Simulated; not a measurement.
# How well the gap of GaS/GaS/GaS (GaSe type multilayer) can be computed, part 2 of 2

Aim: a best estimate of the quasiparticle gap of GaS/GaS/GaS (GaSe type multilayer), with each correction and its cost laid out.

Density functionals, hybrids, G0W0, plane waves, PAW. Known limits of the many-body steps: not at the basis limit; coarse mesh for a sheet; no spin-orbit coupling.

So far. Step 4 (HSE06): The gap stands +0.71 eV against PBE. Step 5 (G0W0, 6×6×1 mesh, 376 empty bands, screening to 38 eV …): The gap on the mesh goes from 1.88 eV to 2.57 eV, a correction of +0.70 eV. Between the two edge states, bare exchange in place of the xc potential would open the gap by 5.65 eV, and correlation takes back 4.96 eV.

### Step 6. G0W0, 6×6×1 mesh, 942 empty bands, screening to 70 eV, PAW set soft_1 files

Level of this step: G0W0 on PBE, plane waves, PAW; PAW set soft_1.

Another rung: the empty bands reach about as high as the screening cutoff, so the two stay in balance.

File input.yaml:

```yaml
crystal:
  lattice:
    - [3.5928531271, 0.0, 0.0]
    - [-1.7964265635, 3.1115020801, 0.0]
    - [0.0, 0.0, 63.4]
  atoms:
    - { symbol: Ga, position: [0.3333333333, 0.6666666667, 0.3974337625] }
    - { symbol: Ga, position: [0.3333333333, 0.6666666667, 0.3587999291] }
    - { symbol: S, position: [0.6666666667, 0.3333333333, 0.4145756687] }
    - { symbol: S, position: [0.6666666667, 0.3333333333, 0.3415912293] }
    - { symbol: Ga, position: [0.6666666667, 0.3333333333, 0.5193081373] }
    - { symbol: Ga, position: [0.6666666667, 0.3333333333, 0.4806918627] }
    - { symbol: S, position: [0.3333333333, 0.6666666667, 0.5364400293] }
    - { symbol: S, position: [0.3333333333, 0.6666666667, 0.4635599707] }
    - { symbol: Ga, position: [0.3333333333, 0.6666666667, 0.6412000709] }
    - { symbol: Ga, position: [0.3333333333, 0.6666666667, 0.6025662375] }
    - { symbol: S, position: [0.6666666667, 0.3333333333, 0.6584087707] }
    - { symbol: S, position: [0.6666666667, 0.3333333333, 0.5854243313] }
  periodic: [true, true, false]
kpoints:
  mp_grid: { grid: [6, 6, 1] }
hamiltonian:
  xc: pbe
  pseudopotentials: { kind: paw, paw: { folder: soft_1 } }
scf:
  occupations: { method: fixed }
  convergence: { dr2_threshold: 1.0e-10 }
gw:
  n_empty_bands: 942
  ecut_chi: 70.0
  qp_bands: [v4, c4]
  qp_kpoints: band_edges
  screening: { model: contour_deformation }
```

On the command line:

```bash
$ dft run input.yaml --threads 3 --pin off --max-ram 92160MiB --backend cuda --events-out ev --progress --plain --runs-dir out --devices 1 --max-vram 13GiB
```

Numbers of over 12 decimals in the logs are rounded to 6 here.

Output:

```text
GPUs: using 1 of 1 available (devices: 1).
[...]
GPU FFT provider: cuFFT
GPU libraries: cuBLAS 13.8.2, cuFFT 12.4.0, cuSOLVER 12.3.4
Crystal: 12 atoms, lattice volume = 708.759 Å³
Basis set: ecut = 420 eV, 13639 PW (Γ)
Bands: 69, of which v1, the nominal top of the filled ones, is band 57 counted from 1 (56 counted from 0)
Symmetry: 12 space group operations
[...]
k-points: 7 of 36 (time reversal used)
[...]
GPU buffer pool allocated for 270000 grid points (all kernels)
[...]
SCF iter   1: F=—  HF=-28119.567053 eV  |F-HF|=—  |Δ(HF+E_count)|=         —  Δρ=2.65e-2  dr2=5.64e0  ethr=3.10e-3  ⟨swp⟩=6.7  Hψ=2147  notcnv=0  defer=61
[...]
SCF iter  14: F=-28118.275029 eV  HF=-28118.275029 eV  |F-HF|=2.40e-10  |Δ(HF+E_count)|=  1.93e-10  Δρ=4.15e-8  dr2=3.09e-11  ethr=1.00e-12  ⟨swp⟩=21.1  Hψ=3028  notcnv=0
SCF 1 converged in 14 iterations: F = -28118.275029 eV  dr2 = 3.09e-11
[...]
WARN: eigensolver did not converge (k=0): 2 band(s) unlocked after 6 eigensolves, warm-restarted (20 sweeps on the last) at ethr=1.56e-11 eV (storage-precision floor; scheduled 1.00e-12 eV) (lowest unlocked band 1001, counted from 0; max residual 1.96e-4 eV among the unlocked bands, 1.96e-4 eV over every band; other slots of this pass that fall short are told together in one closing line; warning suppressed until the next SCF loop or pass starts)
G₀W₀ screening: q 1/7
[... further progress lines ...]
SCF converged after 14 iterations
Free energy (F): -28118.275029 eV
[...]
Internal energy: -28118.275029 eV  (E = F + TS)
E sigma→0 (E₀):  -28118.275029 eV
Fermi energy:    -5.804598 eV
[...]
--- Band table (eV; the first three rows and the last of 7) ---
  k-point 0: bands = [... 53 lower, -6.9840, -6.8042, -6.3229, -5.8046, -3.8299, -3.5711, -3.3242, -2.7075, ... 8 higher]
  k-point 1: bands = [... 53 lower, -7.3232, -6.5076, -6.2005, -5.9017, -2.7924, -2.7145, -2.6177, -2.4574, ... 8 higher]
  k-point 2: bands = [... 53 lower, -7.8914, -6.7537, -6.7049, -6.6815, -3.6881, -3.5070, -3.3085, -3.2010, ... 8 higher]
  k-point 6: bands = [... 53 lower, -7.8557, -7.5840, -7.4988, -7.4730, -3.7307, -3.5466, -3.3598, -2.4108, ... 8 higher]
  ° read free of the cell's end (the report's vacuum.weakly_bound_levels)
[...]
band pass: the eigensolver left bands unlocked in 1 slot; of largest residual, k=0: 1 band unlocked, the lowest band 1002 (counted from 1), max residual 1.02e-4 eV over all its bands; `*` marks the rows of those k-points, and any row can be off: every row's sums read bands of every k-point
[...]
0    54     -6.9840   -19.2161     2.1124   -16.5629  0.7566    -7.5293    -7.5248  root *
     0    55     -6.8042   -16.3288     1.7835   -13.8675  0.7576    -7.4906    -7.4819  root *
     0    56     -6.3229   -16.5901     1.6023   -14.3722  0.7610    -6.9444    -6.9385  root *
     0    57     -5.8046   -17.0590     1.4717   -15.1047  0.7651    -6.2900    -6.2871  root *
     0    58     -3.8299   -10.3998    -3.5226   -14.6147  0.7876    -3.1321    -3.1377  root *
     0    59     -3.5711   -10.4637    -3.5269   -14.7490  0.7829    -2.8052    -2.8127  root *
     0    60     -3.3242   -10.5440    -3.6717   -14.9958  0.7806    -2.5360    -2.5442  root *
     0    61     -2.7075    -8.5931    -3.9377   -13.2229  0.7896    -2.0085    -2.0155  root *
     1    54     -7.3232   -18.9985     2.1976   -16.2311  0.7547    -7.8982    -7.8929  root
     1    55     -6.5076   -16.5588     1.7230   -14.1886  0.7614    -7.1615    -7.1548  root
     1    56     -6.2005   -16.9082     1.6554   -14.6440  0.7615    -6.8150    -6.8095  root
     1    57     -5.9017   -17.2942     1.6002   -15.1625  0.7640    -6.4369    -6.4332  root
     1    58     -2.7924   -10.6957    -3.7654   -15.2822  0.7756    -1.9611    -1.9713  root
     1    59     -2.7145   -10.4811    -3.7708   -15.0932  0.7740    -1.8618    -1.8732  root
     1    60     -2.6177   -10.4371    -3.8444   -15.1254  0.7737    -1.7624    -1.7739  root
     1    61     -2.4574    -7.7865    -3.9052   -12.3034  0.7850    -1.8396    -1.8457  root
     2    54     -7.8914   -18.7308     2.3683   -15.7462  0.7497    -8.5147    -8.5076  root
     2    55     -6.7537   -16.6321     1.7334   -14.2809  0.7608    -7.3776    -7.3715  root
     2    56     -6.7049   -16.7135     1.7141   -14.3616  0.7595    -7.3493    -7.3426  root
     2    57     -6.6815   -16.7660     1.7148   -14.4280  0.7613    -7.3108    -7.3047  root
     2    58     -3.6881    -7.5842    -3.5024   -11.4904  0.7933    -3.2822    -3.2843  root
     2    59     -3.5070    -7.7953    -3.5039   -11.7573  0.7893    -3.0462    -3.0490  root
     2    60     -3.3085    -8.0750    -3.5637   -12.1173  0.7867    -2.8267    -2.8298  root
     2    61     -3.2010    -9.5772    -3.6711   -14.0023  0.7826    -2.4392    -2.4470  root
     3    54     -7.9556   -17.7815     2.6356   -14.5198  0.7323    -8.5914    -8.5816  root
     3    55     -7.6787   -15.8579     1.8951   -13.2532  0.7540    -8.3988    -8.3884  root
     3    56     -7.4752   -16.0415     1.8145   -13.5237  0.7557    -8.1883    -8.1785  root
     3    57     -7.2975   -16.1783     1.7567   -13.7584  0.7602    -7.9680    -7.9606  root
     3    58     -3.9276    -8.1714    -3.3442   -11.8700  0.7913    -3.5718    -3.5733  root
     3    59     -3.8014    -8.6665    -3.4330   -12.6263  0.7898    -3.2713    -3.2747  root
     3    60     -3.6870    -8.9588    -3.4460   -12.9806  0.7861    -3.1070    -3.1113  root
     3    61     -3.6054    -8.5655    -3.4581   -12.5029  0.7878    -3.1233    -3.1262  root
[...]
6    54     -7.8557   -18.0061     2.6714   -14.6641  0.7293    -8.5378    -8.5263  root
     6    55     -7.5840   -16.0037     1.7380   -13.5577  0.7613    -8.3010    -8.2920  root
     6    56     -7.4988   -16.5466     1.8922   -13.9825  0.7575    -8.1789    -8.1707  root
     6    57     -7.4730   -16.6290     1.9122   -14.0665  0.7590    -8.1307    -8.1234  root
     6    58     -3.7307    -7.0930    -3.3364   -10.7194  0.7921    -3.4397    -3.4407  root
     6    59     -3.5466    -7.3211    -3.3506   -11.0087  0.7879    -3.2080    -3.2095  root
     6    60     -3.3598    -7.6111    -3.4186   -11.3723  0.7859    -3.0155    -3.0171  root
     6    61     -2.4108    -9.8635    -3.8543   -14.5706  0.7739    -1.5458    -1.5581  root
```

Run time: 96 s. Hardware: 1 × NVIDIA H100 80GB HBM3 (shared by 6 runs) with 3 threads of AMD EPYC 7R13 (Zen 3), shared host; peak memory 4.1 GiB.

Numbers from this step:

| Property | Result |
| --- | --- |
| bands summed | 999 |
| plane waves in the screening matrix | 1029 |
| q-points in the mesh | 36 |
| G0W0 gap on the mesh | 2.714 eV |
| k of the valence top | 0, 0, 0 |
| k of the conduction bottom | 0, -0.5, 0 |
| starting gap on the mesh | 1.877 eV |
| Z at the valence top | 0.7651 |
| Z at the conduction bottom | 0.7913 |
| least direct G0W0 gap on the computed points | 3.149 eV |

Against the run with 6×6×1 mesh, 376 empty bands, screening to 38 eV, PAW set soft_1 files, the gap moves by +0.14 eV.

Limits: finite bands, cutoff and mesh; coarse mesh for a sheet; no spin-orbit coupling. v1 is the top filled band, c1 the lowest empty one. Levels before and after the correction, in eV, zero at the valence-band top of each column:

```csv
,conduction bottom,valence top
Kohn-Sham,1.88,0.00
G0W0,2.71,0.00
```

```csv
,level,occupation,energy (eV)
Kohn-Sham,Γ v3,2,-1.000
Kohn-Sham,Γ v2,2,-0.518
Kohn-Sham,Γ v1,2,0.000
Kohn-Sham,Γ c1,0,1.975
Kohn-Sham,Γ c2,0,2.233
Kohn-Sham,Γ c3,0,2.480
Kohn-Sham,(0 -0.5 0) v3,2,-1.874
Kohn-Sham,(0 -0.5 0) v2,2,-1.671
Kohn-Sham,(0 -0.5 0) v1,2,-1.493
Kohn-Sham,(0 -0.5 0) c1,0,1.877
Kohn-Sham,(0 -0.5 0) c2,0,2.003
Kohn-Sham,(0 -0.5 0) c3,0,2.118
G0W0,Γ v3,2,-1.195
G0W0,Γ v2,2,-0.651
G0W0,Γ v1,2,0.000
G0W0,Γ c1,0,3.149
G0W0,Γ c2,0,3.474
G0W0,Γ c3,0,3.743
G0W0,(0 -0.5 0) v3,2,-2.101
G0W0,(0 -0.5 0) v2,2,-1.891
G0W0,(0 -0.5 0) v1,2,-1.673
G0W0,(0 -0.5 0) c1,0,2.714
G0W0,(0 -0.5 0) c2,0,3.012
G0W0,(0 -0.5 0) c3,0,3.176
```

How the two edges are built up, in eV (the quasiparticle level is the starting level plus Σx plus Σc less Vxc):

```csv
run,edge,start,Σx,Σc,Vxc,Z,QP
433 bands,valence top,-5.80,-17.06,1.77,-15.10,0.77,-5.99
433 bands,conduction bottom,-3.93,-8.17,-3.19,-11.87,0.79,-3.41
999 bands,valence top,-5.80,-17.06,1.47,-15.10,0.77,-6.29
999 bands,conduction bottom,-3.93,-8.17,-3.34,-11.87,0.79,-3.57
```

### Step 7. The ladder

Times are wall times on 1 × NVIDIA H100 80GB HBM3 (shared by 6 runs) with 3 threads of AMD EPYC 7R13 (Zen 3), shared host, good to a factor of about two. G0W0 rows are gaps on the mesh, lowered by the amount that the mesh misses the start's edges, a rough step that assumes the same correction there.

```csv
level,gap (eV),least direct gap (eV),time
PBE,1.87,1.97,10 s
PBE+SOC,1.87,1.97,8.4 s
HSE06,2.58,2.96,91 s
G0W0@PBE (376 empty bands),2.57,-,41 s
G0W0@PBE (942 empty bands),2.71,-,96 s
```

### Step 8. Adding up the best estimate

```csv
term,eV,running total (eV)
"G0W0 on the mesh, top rung",2.714,2.714
"to the limit, by a line in one over the bands through the two top rungs",+0.106,2.820
band edges off the mesh,−0.008,2.812
"spin-orbit change, from PBE",−0.001,2.811
```

### Step 9. Results

| Item | Value |
| --- | --- |
| PBE gap | 1.87 eV, indirect |
| HSE06 | 2.58 eV |
| G0W0, top rung on the mesh | 2.71 eV |
| best estimate, G0W0@PBE with spin-orbit change | 2.81 eV |
| GW settings of the top rung | 6×6×1 mesh, 942 empty bands, screening to 70 eV, PAW set soft_1 files |
| known limits | one-shot GW, static lattice; one k mesh, untested; coarse mesh for a sheet |

What this shows: The best estimate for G0W0@PBE is 2.81 eV, indirect by PBE+SOC, against 1.87 eV at the start (both with spin-orbit coupling). The limit rests on the two highest rungs, unchecked by another pair. Among the functionals HSE06 comes nearest: −0.24 eV from the estimate. All runs took 4.1 min, 55 % of it in G0W0. The mesh in the plane is coarse for a sheet; gap and any exciton binding can still move on denser ones.

[Paths, hosts, dates, memory and timing lines, banners, echoed tables and standing remarks are left out of the program output.]

[Logs are printed without paths, hosts, clocks, repeated set-up lines and the standing remarks that a program may print on its own settings, such as how far it seeks lower states.]

[Runs of the session that timed out or met a known fault of the program may be left out.]

[Cells called generated may have been cut or substituted from an entry of the Crystallography Open Database or the Materials Project.]

[Hosts, paths, dates, database ids (printed as entryN), source tags and the programs' standing remarks are cut or masked in the printed files.]
